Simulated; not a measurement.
# Simulated STM of CO2 on 2H-MoS2, top site, part 2 of 3

Wanted: filled- and empty-state images of CO2 on 2H-MoS2, top site.

Plane-wave DFT, PBE-D4, built-in PAW (the session's first sound run).

So far. Step 2 (Relaxing the slab): The gap is 1.64 eV.

## Step 3: Images and spectra

This step: plane-wave DFT, PBE-D4, built-in PAW; Tersoff-Hamann images.

In the Tersoff-Hamann model the current follows the density of the states between the Fermi level and the bias, at the tip's place. That density is a faint tail, so the mesh is dense, empty bands are added and converged tightly, and narrow windows give the spectrum.

File input.yaml:

```yaml
crystal:
  lattice:
    - [9.54, 0.0, 0.0]
    - [-4.77, 8.2618823521, 0.0]
    - [0.0, 0.0, 23.3625977373]
  atoms:
    - { symbol: S, position: [0.11111111, 0.22222222, 0.3638294035] }
    - { symbol: S, position: [0.1111545599, 0.5557663595, 0.3639276108] }
    - { symbol: S, position: [0.1111661837, 0.8887675166, 0.3639335082] }
    - { symbol: S, position: [0.4445648274, 0.2221342646, 0.3638822722] }
    - { symbol: S, position: [0.4446117996, 0.5557663595, 0.3639276108] }
    - { symbol: S, position: [0.444451411, 0.8889028219, 0.364002132] }
    - { symbol: S, position: [0.7775694372, 0.2221342646, 0.3638822722] }
    - { symbol: S, position: [0.7778132212, 0.5556264424, 0.364005733] }
    - { symbol: S, position: [0.777601333, 0.8887675166, 0.3639335082] }
    - { symbol: Mo, position: [-0.0001151875, -0.000230375, 0.4304842794] }
    - { symbol: Mo, position: [-0.0002121618, 0.3334234596, 0.4304649531] }
    - { symbol: Mo, position: [3.66817e-05, 0.6666957537, 0.4306508848] }
    - { symbol: Mo, position: [0.3333463437, 8.67377e-05, 0.4306232655] }
    - { symbol: Mo, position: [0.3336356214, 0.3334234596, 0.4304649531] }
    - { symbol: Mo, position: [0.3333057266, 0.6666114533, 0.4306175449] }
    - { symbol: Mo, position: [0.666740394, 8.67377e-05, 0.4306232655] }
    - { symbol: Mo, position: [0.6666310444, 0.3332620888, 0.4305948941] }
    - { symbol: Mo, position: [0.666659072, 0.6666957537, 0.4306508848] }
    - { symbol: S, position: [0.1111664763, 0.2223329525, 0.4966866728] }
    - { symbol: S, position: [0.1110251624, 0.5553411645, 0.4972766153] }
    - { symbol: S, position: [0.1111009871, 0.8890189262, 0.4972809631] }
    - { symbol: S, position: [0.4444579663, 0.2223168324, 0.4972660965] }
    - { symbol: S, position: [0.4443160021, 0.5553411645, 0.4972766153] }
    - { symbol: S, position: [0.444463168, 0.888926336, 0.4972692389] }
    - { symbol: S, position: [0.7778588661, 0.2223168324, 0.4972660965] }
    - { symbol: S, position: [0.7777393139, 0.5554786279, 0.4972883] }
    - { symbol: S, position: [0.7779179391, 0.8890189262, 0.4972809631] }
    - { symbol: C, position: [0.1115205167, 0.2230410333, 0.6352333411] }
    - { symbol: O, position: [0.2342292042, 0.2230258082, 0.6353793707] }
    - { symbol: O, position: [0.988796604, 0.2230258082, 0.6353793707] }
kpoints:
  mp_grid: { grid: [6, 6, 1] }
hamiltonian:
  xc: pbe
  dispersion: d4
scf:
  occupations: { method: fermi_dirac, width: 0.05 }
  convergence: { dr2_threshold: 1.0e-09 }
  n_extra_bands: 42
efield:
  axis: 3
  dipole_correction: true
  ramp_position: 0.97
  ramp_width: 0.06
output:
  band_densities:
    - { e_range: [-1.2, 0] }
    - { e_range: [-2.0, 0] }
    - { e_range: [-2.8, 0] }
    - { e_range: [0, 1.2] }
    - { e_range: [0, 2.0] }
    - { e_range: [0, 2.8] }
    - { e_range: [-3.0, -2.8] }
    - { e_range: [-2.8, -2.6] }
    - { e_range: [-2.6, -2.4] }
    - { e_range: [-2.4, -2.2] }
    - { e_range: [-2.2, -2.0] }
    - { e_range: [-2.0, -1.8] }
    - { e_range: [-1.8, -1.6] }
    - { e_range: [-1.6, -1.4] }
    - { e_range: [-1.4, -1.2] }
    - { e_range: [-1.2, -1.0] }
    - { e_range: [-1.0, -0.8] }
    - { e_range: [-0.8, -0.6] }
    - { e_range: [-0.6, -0.4] }
    - { e_range: [-0.4, -0.2] }
    - { e_range: [-0.2, 0.0] }
    - { e_range: [0.0, 0.2] }
    - { e_range: [0.2, 0.4] }
    - { e_range: [0.4, 0.6] }
    - { e_range: [0.6, 0.8] }
    - { e_range: [0.8, 1.0] }
    - { e_range: [1.0, 1.2] }
    - { e_range: [1.2, 1.4] }
    - { e_range: [1.4, 1.6] }
    - { e_range: [1.6, 1.8] }
    - { e_range: [1.8, 2.0] }
    - { e_range: [2.0, 2.2] }
    - { e_range: [2.2, 2.4] }
    - { e_range: [2.4, 2.6] }
    - { e_range: [2.6, 2.8] }
    - { e_range: [2.8, 3.0] }
  band_residual_tolerance: 0.0001
  dos: { projected: true, e_range: [-5, 4] }
  write_potential: true
  write_density: true
  volumetric_format: npy
```

Run with:

```bash
> dft run input.yaml --threads 4 --pin off --max-ram 12288MiB --backend cpu --events-out ev --progress --plain --runs-dir out
```

Numbers of over 12 decimals in the logs are rounded to 6 here.

Output:

```text
[...]
Crystal: 30 atoms, lattice volume = 1841.402 Å³
Basis set: ecut = 420 eV, 35983 PW (Γ)
Bands: 167, of which v1, the nominal top of the filled ones, is band 125 counted from 1 (124 counted from 0)
Symmetry: 2 space group operations
[...]
k-points: 13 of 36 (time reversal used)
[...]
SCF iter   1: F=—  HF=-62259.263337 eV  |F-HF|=—  |Δ(HF+E_count)|=         —  Δρ=3.15e-3  dr2=1.10e-1  ethr=1.77e-3  p=-0.104 e·Å  D=-1.02e-2 V/Å  ΔV_dip=0.24 eV  dr2_dipole=3.51e-3  V_vac-E_F(+/−)=5.46/5.23 eV  ⟨swp⟩=7.1  Hψ=10343  notcnv=0  defer=58
[...]
SCF iter  14: F=-62259.331896 eV  HF=-62259.331896 eV  |F-HF|=7.64e-10  |Δ(HF+E_count)|=   4.63e-9  Δρ=1.64e-7  dr2=4.97e-10  ethr=1.00e-12  p=-0.003 e·Å  D=-2.65e-4 V/Å  ΔV_dip=0.01 eV  dr2_dipole=8.51e-12  V_vac-E_F(+/−)=5.09/5.08 eV  ⟨swp⟩=28.6  Hψ=11994  notcnv=0
SCF 1 converged in 14 iterations: F = -62259.331896 eV  dr2 = 4.97e-10
[...]
NSCF: frozen V_eff on 13 k-points
efield: sawtooth ramp at fractional position 0.9700 (kept from the solve that this one continues, or follows in the run), width 0.0600; the density the first Hamiltonian is built on has a dipole p = -0.003 e·Å; the dipole correction subtracts the counter field D = -2.65e-4 V/Å, which shifts the + side's vacuum level by +0.01 eV against the − side's; the planar-averaged density in the ramp window peaks in size at 2.6e-6 e/Å³
[...]
SCF converged after 14 iterations
Free energy (F): -62259.331896 eV
[...]
Internal energy: -62259.331896 eV  (E = F + TS)
E sigma→0 (E₀):  -62259.331896 eV
Entropy (-TS):   -0.000000 eV (-0.000 meV/atom)
Fermi energy:    -0.695525 eV
Dipole field:    D = -0.000264 V/Å  (p = -0.002685 e·Å, saw-weighted, corrected)
Work function:   Φ+ = 5.0871 eV   Φ− = 5.0810 eV
[...]
--- Band table (eV; the first three rows and the last of 13) ---
  k-point 0: bands = [... 121 lower, -2.5222, -1.5810, -1.5807, -1.5437, 0.0988, 0.0988, 0.6573, 0.6636, ... 38 higher]
  k-point 1: bands = [... 121 lower, -2.4012, -1.6789, -1.6789, -1.5653, 0.2235, 0.2236, 0.5702, 0.5727, ... 38 higher]
  k-point 2: bands = [... 121 lower, -2.1220, -1.8779, -1.8772, -1.6492, 0.4446, 0.4486, 0.4756, 0.4757, ... 38 higher]
  k-point 12: bands = [... 121 lower, -2.0530, -1.9952, -1.9087, -1.7541, 0.4610, 0.4912, 0.5865, 0.6271, ... 38 higher]
--- Band densities, each state counted as filled ---
  window                                       electrons  max residual (eV)  cut levels
  e_range: [-1.2, 0]                            4.166667             2.3e-6           0
  e_range: [-2, 0]                             22.166667             2.3e-6           0
  e_range: [-2.8, 0]                           43.833333             2.3e-6           0
  e_range: [0, 1.2]                             4.444444             2.5e-5           0
  e_range: [0, 2]                              37.888889             3.5e-5           0
  e_range: [0, 2.8]                            53.888889             6.5e-6           0
  e_range: [-3, -2.8]                           4.388889             1.6e-6           1
  e_range: [-2.8, -2.6]                         9.222222             2.1e-6           0
  e_range: [-2.6, -2.4]                         4.333333             1.4e-6           0
  e_range: [-2.4, -2.2]                         4.444444             2.0e-6           0
  e_range: [-2.2, -2]                           3.666667             1.6e-6           0
  e_range: [-2, -1.8]                           4.166667             1.6e-6           0
  e_range: [-1.8, -1.6]                         4.666667             1.8e-6           0
  e_range: [-1.6, -1.4]                         5.166667             2.1e-6           0
  e_range: [-1.4, -1.2]                         4.000000             2.2e-6           0
  e_range: [-1.2, -1]                           2.333333             2.3e-6           0
  e_range: [-1, -0.8]                           1.833333             1.0e-6           0
  e_range: [-0.8, -0.6]                         0.000000                  -           0
  e_range: [-0.6, -0.4]                         0.000000                  -           0
  e_range: [-0.4, -0.2]                         0.000000                  -           0
  e_range: [-0.2, 0]                            0.000000                  -           0
  e_range: [0, 0.2]                             0.000000                  -           0
  e_range: [0.2, 0.4]                           0.000000                  -           0
  e_range: [0.4, 0.6]                           0.000000                  -           0
  e_range: [0.6, 0.8]                           0.111111             2.5e-5           0
  e_range: [0.8, 1]                             0.666667             7.5e-6           0
  e_range: [1, 1.2]                             3.666667             1.8e-5           0
  e_range: [1.2, 1.4]                          11.500000             1.3e-5           0
  e_range: [1.4, 1.6]                           3.666667             1.9e-5           0
  e_range: [1.6, 1.8]                          11.000000             1.8e-5           0
  e_range: [1.8, 2]                             7.277778             3.5e-5           0
  e_range: [2, 2.2]                             3.444444             3.4e-5           0
  e_range: [2.2, 2.4]                           6.111111             2.8e-5           0
  e_range: [2.4, 2.6]                           4.000000             1.6e-5           0
  e_range: [2.6, 2.8]                           2.444444             4.0e-6           0
  e_range: [2.8, 3]                             2.666667             1.9e-6           0
```

It took 9 min on 4 threads of Arm Neoverse V2, shared host; peak memory 8.8 GiB.

In the SCF lines HF is the Harris–Foulkes energy and dr2 the Hartree energy of the density residual, in eV; the loop may stop once dr2 is under the threshold and the program's other checks hold. Hψ counts applications of the Hamiltonian.

This step gave:

```
dipole along the normal  : -0.002685 e·Å
decay constant at -1.2 V : 1.308 Å⁻¹
decay constant at -2 V   : 1.369 Å⁻¹
decay constant at -2.8 V : 1.410 Å⁻¹
decay constant at +1.2 V : 1.141 Å⁻¹
decay constant at +2 V   : 1.048 Å⁻¹
decay constant at +2.8 V : 1.011 Å⁻¹
```

Tip height over the top atom over a1 and a2. Constant current at the density 5.947e-07 e/Å^3, sample bias +2 V.

Values in Å, 12 rows by 16 columns, each cell a mean:
```
3.70 3.63 3.50 3.30 3.10 2.92 2.82 2.79 2.79 2.84 2.96 3.16 3.36 3.55 3.66 3.71
3.32 3.23 3.11 2.98 2.88 2.82 2.80 2.79 2.81 2.85 2.93 3.06 3.18 3.29 3.35 3.35
3.00 2.95 2.90 2.86 2.84 2.83 2.83 2.83 2.83 2.85 2.88 2.94 3.00 3.04 3.05 3.03
2.86 2.86 2.87 2.89 2.91 2.93 2.92 2.90 2.87 2.86 2.85 2.86 2.87 2.88 2.88 2.87
2.88 2.94 3.01 3.09 3.14 3.14 3.10 3.04 2.95 2.89 2.84 2.82 2.81 2.82 2.82 2.85
3.06 3.21 3.35 3.45 3.48 3.45 3.35 3.22 3.04 2.92 2.84 2.80 2.79 2.81 2.87 2.97
3.45 3.63 3.77 3.84 3.82 3.73 3.57 3.37 3.10 2.93 2.82 2.79 2.81 2.91 3.08 3.30
3.82 3.97 4.06 4.07 4.02 3.87 3.66 3.40 3.08 2.89 2.81 2.81 2.91 3.14 3.43 3.68
4.07 4.17 4.21 4.17 4.07 3.86 3.60 3.30 2.98 2.84 2.81 2.90 3.11 3.44 3.74 3.96
4.16 4.22 4.21 4.12 3.97 3.71 3.40 3.11 2.87 2.80 2.85 3.04 3.32 3.66 3.92 4.09
4.11 4.12 4.06 3.92 3.72 3.42 3.12 2.91 2.80 2.81 2.91 3.16 3.44 3.74 3.94 4.07
3.91 3.88 3.77 3.58 3.35 3.08 2.90 2.81 2.79 2.83 2.96 3.19 3.44 3.67 3.83 3.90
```
Columns: a1 from 0 to 0.984; rows upwards: a2 from 0 to 0.984.

Tip height over the top atom over a1 and a2. Constant current at the density 1.829e-08 e/Å^3, sample bias -1.2 V.

Ten even steps from '_' (2.83 Å) to '@' (4.15 Å):
```
******++==--::..____________..::--==++******
++++==--::::..______________..::::--==++++++
------::....________________....::------==--
::::....______________________....::::::::::
....____________________________............
____________________________________________
____________________________________________
________..............______________________
____....::::::::::::....____________________
....::::----------::::....__________________
::----====++++====----::..______________....
--==++**********++==--::..____________..::--
++****########****++--::..__________..::--==
**##%%%%%%%%%%##**++--::..________..::--==**
##%%@@@@@@@@%%##**++--::..________..--==**##
%%@@@@@@@@@@%%##**==--..________..::==++##%%
@@@@@@@@@@@@%%##++==::..______..::--++**##%%
@@@@@@@@@@%%##**==--::________..::==++##%%@@
@@@@@@@@%%##**++--::..______..::--==**##%%@@
%%@@%%%%##**++==::..________..::--++**##%%%%
%%%%####**++==::..__________..::--++**####%%
##****++++--::..____________..::--==++****##
```
Columns: a1 from 0 to 0.984; rows upwards: a2 from 0 to 0.984.

Tip height over the top atom over a1 and a2. Constant current at the density 6.154e-08 e/Å^3, sample bias -2.8 V.

Ten even steps from '0' (2.60 Å) to '9' (4.17 Å):
```
6665432100000012345666
5543321000000012334555
3322100000000001223333
2111000000000001112222
1000000000000000011111
0000000000000000000000
0000000000000000000000
0000011111000000000000
0011122221110000000000
0122333332210000000000
2234455443221000000001
3456666654321000000123
5677777765421000001235
6788888765421000012356
8899998875421000023567
8999998875320000135678
9999998765310001246789
9999998754200001356789
9999887642100002456889
8988876431000012456788
8887654310000012456778
7766542100000012345667
```
Columns: a1 from 0 to 0.984; rows upwards: a2 from 0 to 0.984.

Tip height over the top atom over a1 and a2. Constant current at the density 4.107e-08 e/Å^3, sample bias -2 V.

Ten even steps from '_' (2.71 Å) to '@' (4.17 Å):
```
******++==--::..____________..::--==++******
++++==--::::..______________..::::--==++++++
----::::..____________________..::::--------
::......______________________......::::::::
....____________________________............
____________________________________________
____________________________________________
__________..........________________________
____......::::::::......____________________
__..::::----------::::..____________________
::::--====++++====--::::..________________..
--==++**********++==--::..____________..::--
++**############**++--::..__________..::--==
**##%%%%%%%%%%##**++==::..________..::--++**
##%%@@@@@@@@%%##**++==::..________..--++**##
%%@@@@@@@@@@%%##**++--::________..--==**##%%
@@@@@@@@@@@@%%##**==::..______..::==++##%%@@
@@@@@@@@@@%%##**++--::________..--==**##%%@@
@@@@@@@@%%%%##++==::..________::--++**##%%@@
%%@@%%%%####++==::..________..::--++**##%%%%
%%%%####**++==--..__________..::--++**####%%
####****++==::..____________..::--==++****##
```
Columns: a1 from 0 to 0.984; rows upwards: a2 from 0 to 0.984.

Density over a1 and a2. Constant height 3.5 Å over the top atom, sample bias +1.2 V.

Ten even steps from '0' (0.06 × 1e-7 e/Å³) to '9' (2.67 × 1e-7 e/Å³):
```
2211100000000000011122
1110000000000000001111
0000000000000000000000
0000000000000000000000
0000000000000000000000
0000000000000000000000
0000000000000000000000
0000000000000000000000
0000000000000000000000
0000000000000000000000
0001111110000000000000
0111222111000000000000
1223333221000000000001
2345554321000000000012
3567765321000000000123
5789875321000000000135
7899875310000000001246
7999754210000000012357
7887642100000000012357
6665421000000000012345
4443210000000000012334
2221100000000000011222
```
Columns: a1 from 0 to 0.984; rows upwards: a2 from 0 to 0.984.

Table of local density of states 4 A over the top atom by energy, zero at the Fermi level of the run, which the smearing sets inside the gap; values in e/(Å³ eV):

```csv
energy (eV),mean over the cell,over C (atom 28),over O (atom 29)
-2.90,2.4e-9,1.9e-8,1.3e-8
-2.70,6.7e-9,5.4e-8,4.1e-8
-2.30,4.7e-9,3.9e-8,2.8e-8
-2.10,7.4e-9,5.8e-8,4.0e-8
-1.70,3.7e-9,2.9e-8,2.0e-8
-1.50,4.0e-9,3.1e-8,2.2e-8
-1.30,4.0e-9,2.8e-8,2.0e-8
-0.90,1.7e-8,9.7e-8,6.6e-8
-0.70,0,0,0
-0.50,0,0,0
-0.10,0,0,0
0.10,0,0,0
0.50,0,0,0
0.70,7.6e-13,8.7e-14,4.0e-12
0.90,1.8e-10,1.1e-9,9.3e-10
1.30,2.2e-7,1.2e-6,8.8e-7
1.50,1.7e-7,7.9e-7,5.8e-7
1.70,3.6e-7,1.7e-6,1.2e-6
2.10,8.5e-8,4.0e-7,3.0e-7
2.30,1.9e-7,1.1e-6,8.0e-7
2.70,1.5e-7,7.2e-7,5.4e-7
2.90,1.4e-7,7.6e-7,6.0e-7
```

States from 0 to 2.8 eV. The planar mean of the window's density by height over the top atom:

```csv
height over the top atom (Å),planar mean of the window's density (e/Å³)
1.50,4.6e-5
1.75,2.9e-5
2.00,1.8e-5
2.25,1.1e-5
2.50,6.8e-6
2.75,4.1e-6
3.00,2.5e-6
3.25,1.5e-6
3.50,8.9e-7
3.75,5.4e-7
4.00,3.2e-7
4.25,1.9e-7
4.50,1.2e-7
4.75,7.2e-8
5.00,4.4e-8
5.25,2.7e-8
5.50,1.6e-8
5.75,1.0e-8
6.00,6.2e-9
6.25,3.9e-9
6.50,2.5e-9
6.75,1.6e-9
7.00,1.1e-9
```

Projected DOS per atom over height of the atomic layer and energy from the Fermi level. Layers: S9 Mo9 S9 CO2 from below.

Ten even steps from '_' (0.0 states/eV) to '@' (3.1 states/eV), each cell a mean:
```
__..____
..--..__
..::..__
..--..__
..++..__
::%%::__
::%%::__
__..____
________
________
________
________
__--____
..**..__
--..--__
::..::__
==--==__
..::..__
..::..__
======@@
......__
==--==__
```
Columns: height of the atomic layer (Å) from 8.50 to 14.8 (not evenly spaced); rows upwards: energy from the Fermi level (eV) from -4.97 to 3.92.

Band density in the ca plane at fractional y = 0.222, with atoms of S and C and O within 0.2 Å of it.

Ten steps, logarithmic in the rise over the least value, from '0' (0.00 × 1e-2 Å⁻³) to '9' (4.48 × 1e-2 Å⁻³), each cell a mean:
```
00000000000000011222345899644322210022100000
00000000000000011222345899644322110000000000
00000000000000012344555787555444311000000000
00000000000000123566664565456676421000000000
00000000000000124687454222354687531000000000
00000000000000124787454222354687531000000000
00000000000000124577664455466676431000000000
00000000000000112445555687555554321000000000
00000000000000011222345899644322210000000000
00000000000000011222345899644322210000000000
00000000000000012344555787555444321000000000
00000000000000123566664565456676421000000000
00000000000000124687454222354687531000000000
00000000000000124787454222354687531000000000
00000000000000124577664455456676421000000000
00000000000000112445555687555554321000000000
00000000000000011222345899644322210000000000
00000000000000011222345899644322110012000000
00000000000000012344555787555443310023100000
00000000000000123566664555456666421011000000
00000000000000124687454222354687531000110000
00000000000000124787454222354687531000110000
00000000000000124577664455456676421011000000
00000000000000112445555687555544310023100000
```
Columns run along c (16.0 Å, from fractional 0.05 to 0.74 of the cell), rows up along a (9.5 Å). Atoms in or near the plane, at fractional coordinates: S at (0.36, 0.11), S at (0.36, 0.44), S at (0.36, 0.78), S at (0.50, 0.11), S at (0.50, 0.44), S at (0.50, 0.78), C at (0.64, 0.11), O at (0.64, 0.23), O at (0.64, 0.99).

(Continued in part 3 of 3.)

[Logs are printed without paths, hosts, clocks, repeated set-up lines and the standing remarks that a program may print on its own settings, such as how far it seeks lower states.]

[Hosts, paths, dates, database ids (printed as entryN), source tags and the programs' standing remarks are cut or masked in the printed files.]
